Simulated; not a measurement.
# Interface layers in Ti/LiH/Ti, part 4 of 6

The clean Ti/LiH/Ti junction against two with a changed interface. Both electrodes are Ti hcp(0001); the barrier is LiH rock salt(111) (Li and Li faces). In the first transport cell, after relaxation, the nearest pair of electrode and barrier is Ti–Li at 3.14 Å, at a slant, at the lower face and Ti–Li at 3.15 Å, at a slant, at the upper one. Added layers are forced onto the same net, whatever their own spacing. All share a net of side 2.883 Å, which strains the lower electrode by -1.6 % and the barrier by +1.7 %, against typed lattice constants near PBE's. The first steps treat the bulk electrodes alone.

PBE DFT, plane waves, PAW files (the session's first sound run).

So far, transmission at the Fermi level (a spin, zone mean): step 4 (the open system: T(E), inserted clean, atomic planes in the …) 1.4e-4.

## Step 5: Conductance, inserted clean, atomic planes in the barrier 9

Level of this step: PBE DFT, plane waves, PAW files; ballistic transmission by layer matching between semi-infinite leads.

The conductance needs T(E) within ten thermal energies of the Fermi level, on steps under 1.5 kT, and a finer mesh (36×36), since the current can rest on few wavevectors.

input.yaml

```yaml
crystal:
  lattice:
    - [2.883, 0.0, 0.0]
    - [-1.4415, 2.4967512391, 0.0]
    - [0.0, 0.0, 75.6827233074]
  atoms:
    - { symbol: Ti, position: [0.0, 0.0, 0.0924913863] }
    - { symbol: Ti, position: [0.33333333, 0.66666667, 0.1237398751] }
    - { symbol: Ti, position: [0.0, 0.0, 0.1549883638] }
    - { symbol: Ti, position: [0.33333333, 0.66666667, 0.1862368525] }
    - { symbol: Ti, position: [0.0, 0.0, 0.2174853412] }
    - { symbol: Ti, position: [0.33333333, 0.66666667, 0.24873383] }
    - { symbol: Ti, position: [0.0, 0.0, 0.2799823187] }
    - { symbol: Ti, position: [0.33333333, 0.66666667, 0.3112308074] }
    - { symbol: Ti, position: [0.0, 0.0, 0.3424792961] }
    - { symbol: Ti, position: [0.33333333, 0.66666667, 0.3737277849] }
    - { symbol: Ti, position: [0.0, 0.0, 0.4036660485] }
    - { symbol: Li, position: [0.33333333, 0.66666667, 0.4387879762] }
    - { symbol: H, position: [0.66666667, 0.33333333, 0.4542622627] }
    - { symbol: Li, position: [0.0, 0.0, 0.4696631741] }
    - { symbol: H, position: [0.33333333, 0.66666667, 0.484866046] }
    - { symbol: Li, position: [0.66666667, 0.33333333, 0.4998859262] }
    - { symbol: H, position: [0.0, 0.0, 0.5151420721] }
    - { symbol: Li, position: [0.33333333, 0.66666667, 0.5301152424] }
    - { symbol: H, position: [0.66666667, 0.33333333, 0.5457395797] }
    - { symbol: Li, position: [0.0, 0.0, 0.5609723906] }
    - { symbol: Ti, position: [0.33333333, 0.66666667, 0.5963814969] }
    - { symbol: Ti, position: [0.66666667, 0.33333333, 0.6262722151] }
    - { symbol: Ti, position: [0.33333333, 0.66666667, 0.6575207039] }
    - { symbol: Ti, position: [0.66666667, 0.33333333, 0.6887691926] }
    - { symbol: Ti, position: [0.33333333, 0.66666667, 0.7200176813] }
    - { symbol: Ti, position: [0.66666667, 0.33333333, 0.75126617] }
    - { symbol: Ti, position: [0.33333333, 0.66666667, 0.7825146588] }
    - { symbol: Ti, position: [0.66666667, 0.33333333, 0.8137631475] }
    - { symbol: Ti, position: [0.33333333, 0.66666667, 0.8450116362] }
    - { symbol: Ti, position: [0.66666667, 0.33333333, 0.8762601249] }
    - { symbol: Ti, position: [0.33333333, 0.66666667, 0.9075086137] }
kpoints:
  mp_grid: { grid: [12, 12, 1] }
scf:
  occupations: { method: fermi_dirac, width: 0.1 }
  max_iter: 150
hamiltonian:
  xc: pbe
output:
  transmission:
    kmesh: [36, 36]
    e_range: [-0.26, 0.27]
    de: 0.0375
    leads: [[4, 6], [25, 27]]
```

Command:

```
$ dft run input.yaml --threads 4 --pin off --max-ram 10240MiB --backend cpu --events-out ev --progress --plain --runs-dir out
```

Numbers of over 12 decimals in the logs are rounded to 6 here.

The log of the run:

```text
[...]
Crystal: 31 atoms, lattice volume = 544.774 Å³
Basis set: ecut = 420 eV, 10621 PW (Γ)
Bands: 173, of which v1, the nominal top of the filled ones, is band 142 counted from 1 (141 counted from 0)
Symmetry: 6 space group operations
[...]
k-points: 19 of 144 (time reversal used)
[...]
SCF iter   1: F=—  HF=-56080.905352 eV  |F-HF|=—  |Δ(HF+E_count)|=         —  Δρ=1.37e-2  dr2=6.77e1  ethr=1.77e-3  ⟨swp⟩=10.6  Hψ=16168  notcnv=0
[...]
SCF iter   9: F=-56080.633096 eV  HF=-56080.633096 eV  |F-HF|=2.08e-8  |Δ(HF+E_count)|=   6.49e-8  Δρ=1.81e-6  dr2=3.89e-8  ethr=3.53e-11  ⟨swp⟩=14.8  Hψ=10917  notcnv=0
[...]
SCF 1 converged in 9 iterations: F = -56080.633096 eV  dr2 = 3.89e-8
[...]
transmission: 716 of 7112 steps passed
transmission: 1428 of 7112 steps passed
[...]
transmission: 7112 of 7112 steps passed
SCF converged after 9 iterations
Free energy (F): -56080.633096 eV
[...]
Internal energy: -56079.618942 eV  (E = F + TS)
E sigma→0 (E₀):  -56080.126019 eV
Entropy (-TS):   -1.014154 eV (-32.715 meV/atom)
Fermi energy:    9.148235 eV
[...]
--- Band table (eV; the first three rows and the last of 19) ---
  k-point 0: bands = [... 138 lower, 9.6979, 9.8171, 9.8172, 9.9054, 9.9054, 9.9054, 9.9056, 9.9069, ... 27 higher]
  k-point 1: bands = [... 138 lower, 9.6146, 9.6252, 9.6252, 9.6852, 9.6882, 9.7585, 9.7606, 9.8016, ... 27 higher]
  k-point 2: bands = [... 138 lower, 9.2569, 9.3166, 9.3198, 9.3994, 9.4016, 9.4791, 9.4800, 9.5393, ... 27 higher]
  k-point 18: bands = [... 138 lower, 8.4947, 8.9855, 8.9858, 9.0233, 9.0239, 9.0329, 9.0365, 9.1160, ... 27 higher]
--- Transmission ---
  basis      : 61 plane waves across, 56 finite elements along
  points     : 127, standing for a mesh of 36 x 36
  filling    : by the input's occupations and mesh, since the crystals that have channels conduct as metals do. If one of these is a semiconductor, that mesh has misplaced its level
[...]
filled         : 34.7 meV under the level at which it is neutral
    channels       : 6.296296e-1 a spin
    conductance    : 6.8616e14 S/m² at 300 K; may be off by some 0.0 % by where its bands' edges are placed, 4.9 % from the k-mesh, 5.7 % from the distance to neutral
    slowest decay  : 0.0269 /Å at (0.1944, 0.0278)
[...]
filled         : 36.9 meV under the level at which it is neutral
    channels       : 6.203704e-1 a spin
[...]
slowest decay  : 0.0225 /Å at (0.1944, 0.0278)
  junction   : crystal 0 to crystal 1, 18.34 to 54.01 Å
    transmission   : 1.472234e-4 a spin
    conductance    : 1.9326e11 S/m² at 300 K (1.8091e11 on every other point, 1.9609e11 on every other energy)
    error estimate : 1.5 % from the energy spacing and 14.2 % from band edges of the leads and from resonances (wavevectors taken as independent; lower de), 21.6 % from the k-mesh, 123.6 % from the steps of its leads' Hamiltonians or their offsets (lay more layers), 57.6 % from the distance to neutral
    resistance     : 5.1728e0 Ω µm² beyond half of each lead's own
```

Elapsed: 4.7 min, on 4 threads of Arm Neoverse V1, shared host; peak memory 2.7 GiB; 17 min of CPU time.

Numbers from this step:

```yaml
transmission_at_the_fermi_level_a_spin_zone_mean: 1.47e-4
channels_of_the_lower_lead: 0.6296
channels_of_the_upper_lead: 0.6204
ballistic_conductance_of_the_lower_lead: 6.86e14 S/m²
ballistic_conductance_of_the_upper_lead: 6.84e14 S/m²
junction_conductance: 1.93e11 S/m²
error_estimates_by_source_in_the_log_s_order: 1.5, 14.2, 21.6, 123.6, 57.6 %
resistance_area_product_beyond_the_leads: 5.173 Ω um²
```

One spin. The transmission, zone mean by energy, zero at the Fermi level:

```csv
energy (eV),"transmission, zone mean"
-0.260,4.9e-5
-0.223,4.6e-5
-0.185,4.5e-5
-0.147,5.9e-5
-0.110,6.5e-5
-0.072,7.7e-5
-0.035,9.7e-5
0.003,1.5e-4
0.040,2.3e-4
0.077,5.0e-4
0.115,5.4e-4
0.152,4.6e-4
0.190,3.8e-4
0.228,3.8e-4
0.265,3.6e-4
```

One spin. Table of open channels, zone mean by energy, zero at the Fermi level:

```csv
energy (eV),lower lead,upper lead
-0.260,0.5,0.5
-0.223,0.537,0.509
-0.185,0.560,0.560
-0.147,0.600,0.591
-0.110,0.630,0.606
-0.072,0.574,0.593
-0.035,0.579,0.583
0.003,0.630,0.620
0.040,0.676,0.671
0.077,0.722,0.704
0.115,0.824,0.824
0.152,0.898,0.889
0.190,1.05,1.02
0.228,1.16,1.15
0.265,1.28,1.27
```

Transmission over k1 and k2. At 0.0025 eV from the Fermi level; zeros and values more than six decades under the largest are shown at that floor.

log10 of the mean of each cell; the least values stand at a floor. Values, 12 rows by 16 columns:
```
-8.5 -8.5 -8.5 -8.5 -5.8 -8.5 -8.5 -8.5 -8.5 -8.5 -3.5 -2.8 -3.6 -3.0 -3.0 -4.2
-8.5 -8.5 -8.5 -8.5 -8.5 -8.5 -8.5 -8.5 -8.5 -8.5 -3.8 -2.8 -3.3 -3.9 -3.1 -2.9
-4.6 -8.5 -8.5 -8.5 -8.5 -8.5 -8.5 -8.5 -8.5 -8.5 -8.5 -4.3 -4.2 -3.4 -3.5 -3.9
-4.6 -8.5 -8.5 -8.5 -4.3 -3.9 -4.2 -4.1 -4.1 -4.5 -8.5 -8.5 -4.7 -3.1 -2.8 -2.9
-8.5 -8.5 -8.5 -8.5 -4.1 -4.9 -4.3 -4.1 -4.3 -4.3 -4.4 -8.5 -8.5 -8.5 -8.5 -8.5
-8.5 -8.5 -8.5 -8.5 -4.2 -4.3 -4.1 -4.1 -4.2 -4.1 -4.2 -4.3 -8.5 -8.5 -8.5 -8.5
-8.5 -8.5 -8.5 -8.5 -8.5 -4.1 -4.5 -4.1 -4.1 -4.0 -4.5 -4.0 -8.5 -8.5 -8.5 -8.5
-4.3 -3.3 -4.0 -8.5 -8.5 -8.5 -4.4 -4.1 -4.5 -4.4 -5.0 -3.9 -8.5 -8.5 -8.5 -8.5
-3.4 -2.8 -2.9 -3.7 -5.3 -8.5 -8.5 -8.5 -4.1 -4.1 -4.1 -4.3 -8.5 -8.5 -8.5 -5.8
-3.6 -3.3 -3.7 -3.8 -3.3 -4.0 -8.5 -8.5 -8.5 -8.5 -8.5 -8.5 -8.5 -8.5 -8.5 -8.5
-3.8 -2.8 -3.2 -3.6 -3.0 -2.9 -8.5 -8.5 -8.5 -8.5 -8.5 -8.5 -8.5 -8.5 -8.5 -8.5
-8.5 -4.0 -3.1 -3.8 -3.4 -3.2 -8.5 -8.5 -8.5 -8.5 -8.5 -4.6 -4.8 -4.9 -8.5 -8.5
```
Columns: k1 (b1) from -0.5 to 0.472; rows upwards: k2 (b2) from -0.5 to 0.472.

G = 1.9e11 S/m² (1/G = 5.17 Ω µm²). The largest error estimate is 124 %, from the leads' potential steps. In the worse lead the potential repeats within 50 meV, which the program flags as too much for a lead, so G carries that doubt. By hand, Landauer's formula with T at one energy: G = (e²/h) ΣT / A = 3.874e-5 S × 2.9e-4 / 7.198 Å² = 1.6e11 S/m², with T summed over both spins. The printed value averages T over the Fermi window and is 1.2 times this.

## Step 6: Relaxing the interfaces, 18 atoms, inserted 1 monolayer of Ru at the left face

This step: PBE DFT, plane waves, PAW files.

System of this step: Ti/1 monolayer of Ru/LiH/Ti. The cell holds 18 atoms: 8 Ti, 1 Ru, 5 Li and 4 H. Cell: a = 2.883 Å, b = 2.883 Å, c = 47.087 Å, α = 90.0°, β = 90.0°, γ = 120.0°. Vacuum lies along c.

The new interface needs a relaxation of its own, since bond lengths at the faces set the dipole and the overlap. A short slab in vacuum serves: only the barrier and the layers next to it are taken over, and later cells can add or drop layers in the barrier's middle. The dipole correction removes the field that unlike faces would set up across the vacuum.

input.yaml

```yaml
crystal:
  lattice:
    - [2.883, 0.0, 0.0]
    - [-1.4415, 2.4967512391, 0.0]
    - [0.0, 0.0, 47.0871113623]
  atoms:
    - { symbol: Ti, position: [0.33333333, 0.66666667, 0.1698978716] }
    - { symbol: Ti, position: [0.0, 0.0, 0.2198288737] }
    - { symbol: Ti, position: [0.33333333, 0.66666667, 0.2697598758] }
    - { symbol: Ti, position: [0.0, 0.0, 0.3196908778] }
    - { symbol: Ru, position: [0.33333333, 0.66666667, 0.3754827406] }
    - { symbol: Li, position: [0.33333333, 0.66666667, 0.4347346233] }
    - { symbol: H, position: [0.66666667, 0.33333333, 0.4590302848] }
    - { symbol: Li, position: [0.0, 0.0, 0.4833259462] }
    - { symbol: H, position: [0.33333333, 0.66666667, 0.5076216077] }
    - { symbol: Li, position: [0.66666667, 0.33333333, 0.5319172692] }
    - { symbol: H, position: [0.0, 0.0, 0.5562129307] }
    - { symbol: Li, position: [0.33333333, 0.66666667, 0.5805085921] }
    - { symbol: H, position: [0.66666667, 0.33333333, 0.6048042536] }
    - { symbol: Li, position: [0.0, 0.0, 0.6290999151] }
    - { symbol: Ti, position: [0.33333333, 0.66666667, 0.6803091222] }
    - { symbol: Ti, position: [0.66666667, 0.33333333, 0.7302401242] }
    - { symbol: Ti, position: [0.33333333, 0.66666667, 0.7801711263] }
    - { symbol: Ti, position: [0.66666667, 0.33333333, 0.8301021284] }
kpoints:
  mp_grid: { grid: [12, 12, 1] }
scf:
  occupations: { method: fermi_dirac, width: 0.1 }
  max_iter: 150
hamiltonian:
  xc: pbe
efield:
  axis: 3
  dipole_correction: true
relax:
  f_tol: 0.04
  max_steps: 60
output:
  forces: true
```

The log of the run:

```text
[...]
Crystal: 18 atoms, lattice volume = 338.939 Å³
Basis set: ecut = 420 eV, 6613 PW (Γ), exchange–correlation on 40×40×640 points (8 copies of the dense FFT grid, shifted against one another)
Bands: 84, of which v1, the nominal top of the filled ones, is band 66 counted from 1 (65 counted from 0)
Symmetry: 6 space group operations
[...]
k-points: 19 of 144 (time reversal used)
[...]
SCF iter   1: F=—  HF=-26963.138843 eV  |F-HF|=—  |Δ(HF+E_count)|=         —  Δρ=1.11e-2  dr2=1.84e1  ethr=1.77e-3  p=0.001 e·Å  D=4.03e-4 V/Å  ΔV_dip=-0.02 eV  dr2_dipole=1.55e0  V_vac-E_F(+/−)=4.20/4.20 eV  ⟨swp⟩=10.2  Hψ=7451  notcnv=0
[...]
SCF iter   8: F=-26962.966484 eV  HF=-26962.966489 eV  |F-HF|=5.70e-6  |Δ(HF+E_count)|=   3.35e-6  Δρ=1.67e-5  dr2=6.20e-6  ethr=3.05e-8  p=-0.000 e·Å  D=-2.57e-5 V/Å  ΔV_dip=0.00 eV  dr2_dipole=4.22e-7  V_vac-E_F(+/−)=4.48/4.48 eV  ⟨swp⟩=3.8  Hψ=5646  notcnv=0
[...]
SCF 1 converged in 8 iterations: F = -26962.966484 eV  dr2 = 6.20e-6
[...]
relax step   1: F+E_penalty+E_count = -26962.96648373 eV  Δ(F+E_penalty+E_count) = +0.000e0 eV  max|allowed force component| = 1.437e0 eV/Å  Δτ_max = 0.0000 Å  (8 SCF iters, dr2 threshold 4.00e-5 eV, accepted)
[...]
SCF iter   1: F=—  HF=-26963.919013 eV  |F-HF|=—  |Δ(HF+E_count)|=         —  Δρ=2.08e-2  dr2=2.34e1  ethr=3.10e-3  p=-0.000 e·Å  D=-2.51e-5 V/Å  ΔV_dip=0.00 eV  dr2_dipole=7.69e-1  V_vac-E_F(+/−)=4.51/4.50 eV  ⟨swp⟩=6.4  Hψ=4144  notcnv=0
[...]
SCF iter   7: F=-26963.502771 eV  HF=-26963.502780 eV  |F-HF|=9.25e-6  |Δ(HF+E_count)|=   1.92e-6  Δρ=2.86e-5  dr2=1.16e-5  ethr=7.63e-8  p=0.000 e·Å  D=1.16e-5 V/Å  ΔV_dip=-0.00 eV  dr2_dipole=5.61e-7  V_vac-E_F(+/−)=4.48/4.48 eV  ⟨swp⟩=3.1  Hψ=5313  notcnv=0
[...]
SCF 2 converged in 7 iterations: F = -26963.502771 eV  dr2 = 1.16e-5
relax step   2: F+E_penalty+E_count = -26963.50277108 eV  Δ(F+E_penalty+E_count) = -5.363e-1 eV  max|allowed force component| = 6.559e-1 eV/Å  Δτ_max = 0.1950 Å  (7 SCF iters, dr2 threshold 1.00e-4 eV, accepted)
SCF iter   1: F=—  HF=-26964.108352 eV  |F-HF|=—  |Δ(HF+E_count)|=         —  Δρ=1.92e-2  dr2=3.29e1  ethr=3.10e-3  p=0.000 e·Å  D=9.62e-6 V/Å  ΔV_dip=-0.00 eV  dr2_dipole=4.29e0  V_vac-E_F(+/−)=4.51/4.51 eV  ⟨swp⟩=5.3  Hψ=4082  notcnv=0
[...]
SCF iter   7: F=-26963.817871 eV  HF=-26963.817881 eV  |F-HF|=1.02e-5  |Δ(HF+E_count)|=   1.25e-6  Δρ=2.73e-5  dr2=1.23e-5  ethr=2.05e-8  p=0.000 e·Å  D=5.11e-5 V/Å  ΔV_dip=-0.00 eV  dr2_dipole=3.90e-6  V_vac-E_F(+/−)=4.46/4.46 eV  ⟨swp⟩=4.7  Hψ=4770  notcnv=0
[...]
SCF 3 converged in 7 iterations: F = -26963.817871 eV  dr2 = 1.23e-5
relax step   3: F+E_penalty+E_count = -26963.81787094 eV  Δ(F+E_penalty+E_count) = -3.151e-1 eV  max|allowed force component| = 4.975e-1 eV/Å  Δτ_max = 0.1948 Å  (7 SCF iters, dr2 threshold 2.69e-5 eV, accepted)
[...]
relax step   4: F+E_penalty+E_count = -26963.91298030 eV  Δ(F+E_penalty+E_count) = -9.511e-2 eV  max|allowed force component| = 7.621e-1 eV/Å  Δτ_max = 0.1950 Å  (7 SCF iters, dr2 threshold 5.16e-5 eV, accepted)
[...]
relax step   5: F+E_penalty+E_count = -26963.95199364 eV  Δ(F+E_penalty+E_count) = -3.901e-2 eV  max|allowed force component| = 5.904e-1 eV/Å  Δτ_max = 0.0727 Å  (6 SCF iters, dr2 threshold 1.00e-4 eV, accepted)
[...]
relax step   6: F+E_penalty+E_count = -26964.00235688 eV  Δ(F+E_penalty+E_count) = -5.036e-2 eV  max|allowed force component| = 1.531e-1 eV/Å  Δτ_max = 0.1910 Å  (6 SCF iters, dr2 threshold 1.00e-4 eV, accepted)
[...]
SCF iter   9: F=-26964.009658 eV  HF=-26964.009658 eV  |F-HF|=8.41e-9  |Δ(HF+E_count)|=   9.86e-8  Δρ=1.93e-6  dr2=2.03e-8  ethr=7.63e-11  p=-0.000 e·Å  D=-5.23e-5 V/Å  ΔV_dip=0.00 eV  dr2_dipole=1.56e-10  V_vac-E_F(+/−)=4.46/4.46 eV  ⟨swp⟩=4.5  Hψ=4807  notcnv=0
[...]
SCF 7 converged in 9 iterations: F = -26964.009658 eV  dr2 = 2.03e-8
[...]
relax step   7: F+E_penalty+E_count = -26964.00965800 eV  Δ(F+E_penalty+E_count) = -7.301e-3 eV  max|allowed force component| = 1.642e-2 eV/Å  Δτ_max = 0.0619 Å  (9 SCF iters, accepted)
SCF converged after 9 iterations
Free energy (F): -26964.009658 eV
[...]
Internal energy: -26963.550922 eV  (E = F + TS)
E sigma→0 (E₀):  -26963.780290 eV
Entropy (-TS):   -0.458736 eV (-25.485 meV/atom)
Fermi energy:    5.805978 eV
Dipole field:    D = -0.000039 V/Å  (p = -0.000074 e·Å, saw-weighted, corrected)
Work function:   Φ+ = 4.4606 eV   Φ− = 4.4594 eV
[...]
--- Forces (eV/Å), atoms counted from 1 ---
  atom   1  Ti     0.00000000     0.00000000     0.00336521
  atom   2  Ti     0.00000000    -0.00000000    -0.00987142
  atom   3  Ti     0.00000000     0.00000000    -0.00660798
  atom   4  Ti    -0.00000000    -0.00000000     0.01641496
  atom   5  Ru     0.00000000     0.00000000    -0.00555000
  atom   6  Li    -0.00000000     0.00000000     0.00499628
  atom   7  H      0.00000000    -0.00000000     0.01486215
  atom   8  Li    -0.00000000     0.00000000    -0.00175964
  atom   9  H      0.00000000    -0.00000000    -0.00412574
  atom  10  Li     0.00000000     0.00000000     0.01409770
  atom  11  H      0.00000000    -0.00000000    -0.01175505
  atom  12  Li     0.00000000     0.00000000     0.00253843
  atom  13  H     -0.00000000     0.00000000     0.00403163
  atom  14  Li     0.00000000    -0.00000000    -0.01176783
  atom  15  Ti     0.00000000    -0.00000000    -0.00346004
  atom  16  Ti     0.00000000     0.00000000     0.00459802
  atom  17  Ti     0.00000000    -0.00000000    -0.00737876
  atom  18  Ti     0.00000000     0.00000000    -0.00264658
  max |Σ_I F_I| component: 1.87e-5 eV/Å
--- Relaxed structure (7 steps of the walk, 7 accepted, 0 SCFs on fresh bases) ---
  F+E_penalty+E_count = -26964.00965800 eV   max|allowed force component| = 1.642e-2 eV/Å
  atoms:
    - { symbol: Ti, position: [0.333333, 0.666667, 0.185021] }
    - { symbol: Ti, position: [6.167905738316459e-18, -4.3175339858022485e-17, 0.231822] }
    - { symbol: Ti, position: [0.333333, 0.666667, 0.283728] }
    - { symbol: Ti, position: [6.167905738316459e-18, -4.3175339858022485e-17, 0.333466] }
    - { symbol: Ru, position: [0.333333, 0.666667, 0.373326] }
    - { symbol: Li, position: [0.333333, 0.666667, 0.427256] }
    - { symbol: H, position: [0.666667, 0.333333, 0.451131] }
    - { symbol: Li, position: [6.167905738316459e-18, -4.3175339858022485e-17, 0.476647] }
    - { symbol: H, position: [0.333333, 0.666667, 0.500796] }
    - { symbol: Li, position: [0.666667, 0.333333, 0.525830] }
    - { symbol: H, position: [6.167905738316459e-18, -4.3175339858022485e-17, 0.550193] }
    - { symbol: Li, position: [0.333333, 0.666667, 0.575119] }
    - { symbol: H, position: [0.666667, 0.333333, 0.599892] }
    - { symbol: Li, position: [6.167905738316459e-18, -4.3175339858022485e-17, 0.625109] }
    - { symbol: Ti, position: [0.333333, 0.666667, 0.682013] }
    - { symbol: Ti, position: [0.666667, 0.333333, 0.730036] }
    - { symbol: Ti, position: [0.333333, 0.666667, 0.782173] }
    - { symbol: Ti, position: [0.666667, 0.333333, 0.829181] }
```

The job ended after 91 s (4 threads; peak memory 1.2 GiB).

Relaxation path:

```csv
step,energy less that of the first step (eV),largest force component (eV/Å)
1,0.0000,1.4372
2,-0.5363,0.6559
3,-0.8514,0.4975
4,-0.9465,0.7621
5,-0.9855,0.5904
6,-1.0359,0.1531
7,-1.0432,0.0164
```

Forces are held to the 6 operations that the run works with; a distortion that breaks them can't arise in this run.

The atoms that moved most (Å):

```csv
atom,dx,dy,dz,length
Ti1,0.000,0.000,0.712,0.712
Ti3,0.000,0.000,0.658,0.658
Ti4,0.000,0.000,0.649,0.649
Ti2,0.000,0.000,0.565,0.565
H7,0.000,0.000,-0.372,0.372
Li6,0.000,0.000,-0.352,0.352
H9,0.000,0.000,-0.321,0.321
Li8,0.000,0.000,-0.314,0.314
```

Numbers from this step:

* free energy: -26964.0097 eV
* Fermi energy: 5.806 eV

The largest force component on a free atom ends at 0.016 eV/Å. At one or more of this run's solves the program warned of density in the dipole ramp over its bound, where dipole, forces and levels can be off.

(Continued in part 5 of 6.)

[Logs are printed without paths, hosts, clocks, repeated set-up lines and the standing remarks that a program may print on its own settings, such as how far it seeks lower states.]

[Hosts, paths, dates, database ids (printed as entryN), source tags and the programs' standing remarks are cut or masked in the printed files.]
